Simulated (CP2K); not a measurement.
**Core excitations of pyrrolidine**

Where do the core excitations of pyrrolidine lie (N K edge), and which settings decide that?

Calculated with CP2K 2026.2; linear-response TDDFT with core-valence separation, all-electron GAPW.

## Step 1: Starting point

Bond lengths: C1–C2 1.523 Å, C2–C3 1.519 Å, C3–N4 1.466 Å, C1–C5 1.519 Å, N4–C5 1.466 Å, C1–H6 1.096 Å, C1–H7 1.095 Å, C2–H8 1.096 Å, C2–H9 1.095 Å, C3–H10 1.096 Å, C3–H11 1.094 Å, N4–H12 1.021 Å, C5–H13 1.094 Å, C5–H14 1.096 Å. Angles: C1–C2–C3 105.1°, C1–C2–H8 109.8°, C1–C2–H9 111.8°, C3–C2–H8 110.8°, C3–C2–H9 111.5°, H8–C2–H9 107.9°, C2–C1–C5 105.1°, C2–C1–H6 109.8°, C2–C1–H7 111.8°, C5–C1–H6 110.8°, C5–C1–H7 111.5°, H6–C1–H7 107.9°, C2–C3–N4 104.7°, C2–C3–H10 110.7°.

## Step 2: Geometry

The start structure is a rough guess, built from the bonding pattern.

File run.inp:

```
&GLOBAL
  PROJECT mol
  RUN_TYPE GEO_OPT
  PRINT_LEVEL LOW
  PREFERRED_DIAG_LIBRARY SCALAPACK
&END GLOBAL
&MOTION
  &GEO_OPT
    OPTIMIZER BFGS
    MAX_ITER 60
    MAX_FORCE 6.0E-4
    MAX_DR 6.0E-3
    RMS_DR 3.0E-3
  &END GEO_OPT
&END MOTION
&FORCE_EVAL
  &DFT
    BASIS_SET_FILE_NAME BASIS_MOLOPT_UZH
    POTENTIAL_FILE_NAME POTENTIAL_UZH
    CHARGE 0
    &MGRID
      CUTOFF 320
      REL_CUTOFF 40
    &END MGRID
    &SCF
      EPS_SCF 1.0E-6
      MAX_SCF 60
    &END SCF
    &XC
      &XC_FUNCTIONAL PBE
      &END XC_FUNCTIONAL
    &END XC
  &END DFT
  &SUBSYS
    &CELL
      ABC 11 11 11
      PERIODIC XYZ
    &END CELL
    &TOPOLOGY
      &CENTER_COORDINATES
      &END CENTER_COORDINATES
    &END TOPOLOGY
    &COORD
      C    -0.227100   -1.120000    0.127600
      C     1.090200   -0.358300    0.072500
      C     0.697200    1.108700    0.049400
      N    -0.667500    1.119300   -0.485200
      C    -1.303000   -0.047900    0.133000
      H    -0.321800   -1.761500   -0.756200
      H    -0.291100   -1.758000    1.014700
      H     1.637300   -0.628800   -0.838000
      H     1.729700   -0.589500    0.930300
      H     0.699500    1.526600    1.062900
      H     1.376500    1.709000   -0.563200
      H    -0.619100    0.962800   -1.493000
      H    -2.198400   -0.358100   -0.413900
      H    -1.602500    0.195500    1.159100
    &END COORD
    &KIND C
      BASIS_SET TZV2P-MOLOPT-PBE-GTH-q4
      POTENTIAL GTH-PBE-q4
    &END KIND
    &KIND N
      BASIS_SET TZV2P-MOLOPT-PBE-GTH-q5
      POTENTIAL GTH-PBE-q5
    &END KIND
    &KIND H
      BASIS_SET TZV2P-MOLOPT-PBE-GTH-q1
      POTENTIAL GTH-PBE-q1
    &END KIND
  &END SUBSYS
&END FORCE_EVAL
```

Launch:

```
OMP_NUM_THREADS=2 cp2k.psmp -i run.inp -o run.out
```

Numbers of over 12 decimals in the logs are rounded to 6 here.

What it wrote:

```text
 [... set-up and first SCF ...]
    13 DIIS/Diag.  0.16E-05    0.8     0.00000070       -38.0429501744 -6.74E-12
  *** SCF run converged in    13 steps ***
  Electronic density on regular grids:        -30.0000000001       -0.0000000001
  Core density on regular grids:               29.9999999978       -0.0000000022
  Total charge density on r-space grids:       -0.0000000023
  Total charge density g-space grids:          -0.0000000023
  Overlap energy of the core charge distribution:               2.34316e-06
[...]
Total charge density on r-space grids:       -0.0000000019
  Total charge density g-space grids:          -0.0000000019
  Overlap energy of the core charge distribution:               2.1075e-06
  Self energy of the core charge distribution:                -90.831106
  Core Hamiltonian energy:                                     28.596405
  Hartree energy:                                              36.980200
  Exchange-correlation energy:                                -12.791974
  Total energy:                                               -38.046473
 ENERGY| Total FORCE_EVAL ( QS ) energy [hartree]            -38.046473
```

Elapsed: 2 min, on 2 threads of Arm Neoverse V1, shared host; peak memory 0.75 GiB; 3.3 min of CPU time.

The optimisation converged. Bond lengths (Å): C1–C2 1.554, C1–C5 1.552, C2–C3 1.552, C3–N4 1.475, N4–C5 1.474, C–H 1.097 to 1.102, N–H 1.024.

## Step 3: N K edge, PBEh(45%), aug-cc-pVDZ

One atom of each bonding pattern is excited: N4 (bonded to 2 C and H).

File run.inp:

```
&GLOBAL
  PROJECT mol
  RUN_TYPE ENERGY
  PRINT_LEVEL LOW
  PREFERRED_DIAG_LIBRARY SCALAPACK
&END GLOBAL
&FORCE_EVAL
  &DFT
    BASIS_SET_FILE_NAME EMSL_BASIS_SETS
    POTENTIAL_FILE_NAME POTENTIAL
    AUTO_BASIS RI_XAS MEDIUM
    CHARGE 0
    &MGRID
      CUTOFF 300
      REL_CUTOFF 50
      NGRIDS 5
    &END MGRID
    &QS
      METHOD GAPW
    &END QS
    &POISSON
      PERIODIC NONE
      PSOLVER WAVELET
    &END POISSON
    &SCF
      SCF_GUESS ATOMIC
      EPS_SCF 1.0E-07
      MAX_SCF 60
    &END SCF
    &XC
      &XC_FUNCTIONAL
        &HYB_GGA_XC_PBEH
          _BETA 0.45
        &END HYB_GGA_XC_PBEH
      &END XC_FUNCTIONAL
      &HF
        FRACTION 0.45
        &MEMORY
          MAX_MEMORY 6000
        &END MEMORY
      &END HF
    &END XC
    &XAS_TDP
      &DONOR_STATES
        DEFINE_EXCITED BY_INDEX
        ATOM_LIST 4
        STATE_TYPES 1s
        N_SEARCH 5
        LOCALIZE
      &END DONOR_STATES
      TAMM_DANCOFF T
      N_EXCITED 30
      GRID N 150 200
      &KERNEL
        RI_REGION 3
        &XC_FUNCTIONAL
          &HYB_GGA_XC_PBEH
            _BETA 0.45
          &END HYB_GGA_XC_PBEH
        &END XC_FUNCTIONAL
        &EXACT_EXCHANGE
          FRACTION 0.45
        &END EXACT_EXCHANGE
      &END KERNEL
    &END XAS_TDP
    &LOCALIZE
    &END LOCALIZE
  &END DFT
  &SUBSYS
    &CELL
      ABC 12 12 12
      PERIODIC NONE
    &END CELL
    &TOPOLOGY
      &CENTER_COORDINATES
      &END CENTER_COORDINATES
    &END TOPOLOGY
    &COORD
      C    -0.223925   -1.159881    0.128524
      C     1.122523   -0.385573    0.078585
      C     0.704647    1.109069    0.038064
      N    -0.686149    1.159177   -0.451230
      C    -1.308499   -0.049652    0.119225
      H    -0.332030   -1.812694   -0.748155
      H    -0.303175   -1.800671    1.016828
      H     1.692795   -0.652113   -0.821587
      H     1.763459   -0.607275    0.942161
      H     0.723796    1.535418    1.053929
      H     1.355497    1.730393   -0.590323
      H    -0.676797    1.071579   -1.470953
      H    -2.210071   -0.320725   -0.444725
      H    -1.622071    0.182950    1.149656
    &END COORD
    &KIND C
      BASIS_SET aug-cc-pVDZ
      POTENTIAL ALL
    &END KIND
    &KIND N
      BASIS_SET aug-cc-pVDZ
      POTENTIAL ALL
    &END KIND
    &KIND H
      BASIS_SET aug-cc-pVDZ
      POTENTIAL ALL
    &END KIND
  &END SUBSYS
&END FORCE_EVAL
```

What it wrote:

```text
[banner, memory and clock lines left out]
 [... set-up lines ...]
 [... banner ...]
 TOTAL NUMBERS AND MAXIMUM NUMBERS
  Total number of            - Atomic kinds:                                   3
                             - Atoms:                                         14
                             - Shell sets:                                    85
                             - Shells:                                        90
                             - Primitive Cartesian functions:                148
                             - Cartesian basis functions:                    206
                             - Spherical basis functions:                    196
  Maximum angular momentum of the orbital basis functions:                     2
 SCF PARAMETERS         Density guess:                                    ATOMIC
                        max_scf:                                              60
                        max_scf_history:                                       0
                        max_diis:                                              4
                        eps_scf:                                        1.00E-07
                        eps_scf_history:                                0.00E+00
                        eps_diis:                                       1.00E-01
                        eps_eigval:                                     1.00E-05
                        level_shift [a.u.]:                             0.000000
                        Mixing method:                           DIRECT_P_MIXING
                        No outer SCF
 Extrapolation method: initial_guess
 Number of electrons:                                                         40
 Number of occupied orbitals:                                                 20
 Number of molecular orbitals:                                                20
 Number of orbital functions:                                                196
 Number of independent orbital functions:                                    196
 SCF WAVEFUNCTION OPTIMIZATION
  Step     Update method      Time    Convergence         Total energy    Change
     1 P_Mix/Diag. 0.40E+00   17.7     1.18134102      -213.8998597778 -2.14E+02
     2 P_Mix/Diag. 0.40E+00    3.2     0.45654192      -213.0680182435  8.32E-01
     3 P_Mix/Diag. 0.40E+00    3.2     0.22333064      -212.7099718396  3.58E-01
     4 P_Mix/Diag. 0.40E+00    3.1     0.11480955      -212.5490780987  1.61E-01
     5 P_Mix/Diag. 0.40E+00    3.1     0.07145880      -212.4725319960  7.65E-02
     6 DIIS/Diag.  0.37E-02    3.1     0.05489372      -212.4340000808  3.85E-02
     7 DIIS/Diag.  0.27E-03    3.1     0.00342040      -212.3871402940  4.69E-02
     8 DIIS/Diag.  0.11E-03    3.1     0.00024031      -212.3871410616 -7.68E-07
     9 DIIS/Diag.  0.14E-03    3.2     0.00009532      -212.3871410771 -1.55E-08
    10 DIIS/Diag.  0.32E-04    3.2     0.00006574      -212.3871411082 -3.11E-08
    11 DIIS/Diag.  0.43E-05    3.2     0.00000808      -212.3871411117 -3.50E-09
    12 DIIS/Diag.  0.15E-05    3.1     0.00000130      -212.3871411118 -6.64E-11
    13 DIIS/Diag.  0.12E-05    3.2     0.00000077      -212.3871411118 -4.01E-12
    14 DIIS/Diag.  0.62E-06    3.2     0.00000040      -212.3871411118 -9.66E-13
    15 DIIS/Diag.  0.70E-07    3.2     0.00000003      -212.3871411118 -4.26E-13
  *** SCF run converged in    15 steps ***
  Electronic density on regular grids:        -30.6088950056        9.3911049944
  Core density on regular grids:               40.0000000000       -0.0000000000
  Hard and soft densities (Lebedev):         -210.6169913593     -201.2258861242
  Total Rho_soft + Rho1_hard - Rho1_soft      -40.0000002408
  Total charge density (r-space):              -0.0000002408
  Total Rho_soft + Rho0_soft (g-space):        -0.0000003078
  Overlap energy of the core charge distribution:               5.82845e-06
  Self energy of the core charge distribution:               -176.944829
  Core Hamiltonian energy:                                    -32.186046
  Hartree energy:                                              69.053772
  Exchange-correlation energy:                                 -7.789836
  Hartree-Fock Exchange energy:                               -13.751514
  GAPW| Exc from hard and soft atomic rho1:                   -10.244134
  GAPW| local Eh = 1 center integrals:                        -40.524559
  Total energy:                                              -212.387141
  !===========================================================================!
  !                              XAS TDP                                      !
  !    Starting TDDFPT driven X-rays absorption spectroscopy calculations     !
  !===========================================================================!
  # Create and initialize the XAS_TDP environment
 LOCALIZE| The spread relative to a set of orbitals is computed
 LOCALIZE| Orbitals to be localized: Those with index between          1 and        5
 LOCALIZE| Spread defined by the Berry phase operator
 LOCALIZE| Optimal unitary transformation generated by Jacobi algorithm
  XAS_TDP| Reference calculation: Restricted Closed-Shell Kohn-Sham
  XAS_TDP| Tamm-Dancoff Approximation (TDA): On
  XAS_TDP| Transition Dipole Representation: VELOCITY
  XAS_TDP| EPS_PGF_XAS: 1.0E-05 (= EPS_PGF_ORB)
  XAS_TDP| EPS_FILTER: 1.0E-10
  XAS_TDP| Radial Grid(s) Info: Kind,  na,  nr
                                   N, 150, 200
  XAS_TDP| RI Region's Radius:  3.00 Ang
  XAS_TDP| XC Kernel Functional(s) used for the kernel:
 [... set-up lines ...]
  XAS_TDP| Exact Exchange Kernel: Yes
  EXACT_EXCHANGE| Scale: 0.450
  EXACT_EXCHANGE| Potential : Coulomb
  EXACT_EXCHANGE| EPS_SCREENING: 1.0E-08
  XAS_TDP| Overlap matrix occupation:  1.00
  # Localizing core orbitals for better identification
    Spread Functional     sum_in -w_i ln(|z_in|^2)    sum_in w_i(1-|z_in|^2)
                          sum_in w_i(1-|z_in|^2)/n
    Initial Spread (Berry) :                 6.1386405599        5.8911335742
                                             1.1782267148
    Localization by iterative Jacobi rotation
    Localization  for spin   1 converged in      3 iterations
    Spread Functional     sum_in -w_i ln(|z_in|^2)    sum_in w_i(1-|z_in|^2)
                          sum_in w_i(1-|z_in|^2)/n
    Total Spread (Berry) :                   0.4644446765        0.4638853657
                                             0.0927770731
  # Diagonalize localized MOs wrt the KS matrix in the subspace of each excited
    atom for better donor state identification.
  # Assign the relevant subset of the    5  lowest energy MOs to excited atoms
                    Associated    Associated        Distance to   MO spread (Ang^2)
  Spin  MO index    atom index     atom kind    MO center (Ang)   -w_i ln(|z_ij|^2)
     1         1             4             N          1.479E-04           1.984E-02
  # Integrating the xc kernel on the atomic grids ...
      Excited atom, natoms in RI_REGION:
                 4                   10
  # Computing the RI 3-center Coulomb integrals ...
  # Computing the RI 3-center Exchange integrals for batch    1(/   1) of 1 atoms of kind: N
  # Start of calculations for donor state of type 1s for atom   4 of kind N
    The following localized MO(s) have been associated with the donor state(s)
    based on the overlap with the components of a minimal STO basis:
                                             Spin   MO index     overlap(sum)
                                                1          1          0.99496
    The next best overlap for spin 1 is 0.00000 for MO with index    1
    Mulliken population analysis retricted to the associated MO(s) yields:
                                                  Spin  MO index     charge
                                                     1         1      0.995
    Calculations done:
    First singlet XAS excitation energy (eV):                397.614493
  !===========================================================================!
  !     End of TDDFPT driven X-rays absorption spectroscopy calculations      !
  !===========================================================================!
 ENERGY| Total FORCE_EVAL ( QS ) energy [hartree]           -212.387141
```

It took 68 s on 2 threads; peak memory 1.9 GiB.

196 basis functions. The leading line of an atom is its first one with 35 % of the strongest within 2.5 eV of its lowest line over the strength cut. The first lines with a strength over 0.0015, states within 0.01 eV together:

```csv
atom,energy (eV),states,"strength, one atom"
N4 (bonded to 2 C and H),397.61,1,0.0129
,399.05,1,0.0042
,399.15,1,0.0029
,399.46,1,0.0040
,399.81,1,0.0068
,399.96,2,0.0048
,400.01,1,0.0066
```

On this uncorrected scale the thresholds (GW2X ionisation energy less its shift, from the run below) lie at N4 399.9 eV; lines above them are discretised continuum.

Broadened with Gaussians of full width 0.5 eV, alike atoms added (oscillator strength per eV; rows of zeros left out):

```csv
E (eV),sum
397.25,0.006
397.50,0.021
397.75,0.020
398.00,0.005
398.50,0.001
398.75,0.005
399.00,0.014
399.25,0.015
399.50,0.015
399.75,0.027
400.00,0.043
400.25,0.062
400.50,0.055
400.75,0.026
401.00,0.026
401.25,0.020
401.50,0.017
401.75,0.019
402.00,0.018
402.25,0.019
402.50,0.021
402.75,0.013
403.00,0.006
403.25,0.008
403.50,0.007
```

## Step 4: GW2X correction, N K edge

Changed: GW2X switched on. The orbitals of the earlier run with this functional and basis are copied in, so most of the SCF is skipped.

run.inp, as its differences from that of step 3:

```diff
@@ -25,3 +25,3 @@
     &SCF
-      SCF_GUESS ATOMIC
+      SCF_GUESS RESTART
       EPS_SCF 1.0E-07
@@ -64,2 +64,4 @@
       &END KERNEL
+      &GW2X
+      &END GW2X
     &END XAS_TDP
```

What it wrote:

```text
 [... SCF ...]
 Total energy:                                              -212.387141
 [...]
  # Start of calculations for donor state of type 1s for atom   4 of kind N
    The following localized MO(s) have been associated with the donor state(s)
    based on the overlap with the components of a minimal STO basis:
                                             Spin   MO index     overlap(sum)
                                                1          1          0.99496
    The next best overlap for spin 1 is 0.00000 for MO with index    1
    Mulliken population analysis retricted to the associated MO(s) yields:
                                                  Spin  MO index     charge
                                                     1         1      0.995
    - GW2X correction for donor MO with spin  1 and MO index    1:
                             iteration                convergence (eV)
                                     1                       14.614733
                                     2                        2.994598
                                     3                        0.049721
                                     4                        0.000012
      Final GW2X shift for this donor MO (eV):   5.111507
    Calculations done:
    First singlet XAS excitation energy (eV):                402.725998
    Ionization potentials for XPS (GW2X):                    405.058085
  !===========================================================================!
  !     End of TDDFPT driven X-rays absorption spectroscopy calculations      !
  !===========================================================================!
 ENERGY| Total FORCE_EVAL ( QS ) energy [hartree]           -211.160577
```

Elapsed: 26 s, on 2 threads; peak memory 2 GiB.

The closing ENERGY line (-211.161 Ha) differs from the SCF total energy (-212.387 Ha); it is printed after the GW2X step and isn't used here.

Against PBEh(45%) in aug-cc-pVDZ, the leading line moves by +5.12 eV, to 402.73 eV.

```csv
atom,GW2X shift (eV),core ionisation energy (eV),leading line (eV),term value (eV)
N4,5.11,405.06,402.73,2.33
```

## Step 5: Another functional, N K edge

Changed: functional from PBEh(45%) to PBE.

run.inp, as its differences from that of step 3:

```diff
@@ -31,12 +31,5 @@
       &XC_FUNCTIONAL
-        &HYB_GGA_XC_PBEH
-          _BETA 0.45
-        &END HYB_GGA_XC_PBEH
+        &PBE
+        &END PBE
       &END XC_FUNCTIONAL
-      &HF
-        FRACTION 0.45
-        &MEMORY
-          MAX_MEMORY 6000
-        &END MEMORY
-      &END HF
     &END XC
@@ -56,9 +49,5 @@
         &XC_FUNCTIONAL
-          &HYB_GGA_XC_PBEH
-            _BETA 0.45
-          &END HYB_GGA_XC_PBEH
+          &PBE
+          &END PBE
         &END XC_FUNCTIONAL
-        &EXACT_EXCHANGE
-          FRACTION 0.45
-        &END EXACT_EXCHANGE
       &END KERNEL
```

What it wrote:

```text
 [... SCF ...]
 Total energy:                                              -212.320203
 [...]
  # Start of calculations for donor state of type 1s for atom   4 of kind N
    The following localized MO(s) have been associated with the donor state(s)
    based on the overlap with the components of a minimal STO basis:
                                             Spin   MO index     overlap(sum)
                                                1          1          0.99269
    The next best overlap for spin 1 is 0.00000 for MO with index    1
    Mulliken population analysis retricted to the associated MO(s) yields:
                                                  Spin  MO index     charge
                                                     1         1      0.993
    Calculations done:
    First singlet XAS excitation energy (eV):                379.965807
  !===========================================================================!
  !     End of TDDFPT driven X-rays absorption spectroscopy calculations      !
  !===========================================================================!
 ENERGY| Total FORCE_EVAL ( QS ) energy [hartree]           -212.320203
```

It took 33 s on 2 threads; peak memory 1 GiB.

Against PBEh(45%) in aug-cc-pVDZ, the leading line moves by -17.64 eV, to 379.97 eV; the strength of N4's goes from 0.0129 to 0.0016, so the two may not be the same state. The next line of N4 over the strength cut lies 2.87 eV higher, against 1.44.

(Part 1 of 2 ends here.)

[Banner, clock and machine lines of the logs are left out without a mark of their own.]

[Logs are printed without paths, hosts, clocks, repeated set-up lines and the standing remarks that a program may print on its own settings, such as how far it seeks lower states.]

[Hosts, paths, dates, database ids (printed as entryN), source tags and the programs' standing remarks are cut or masked in the printed files.]
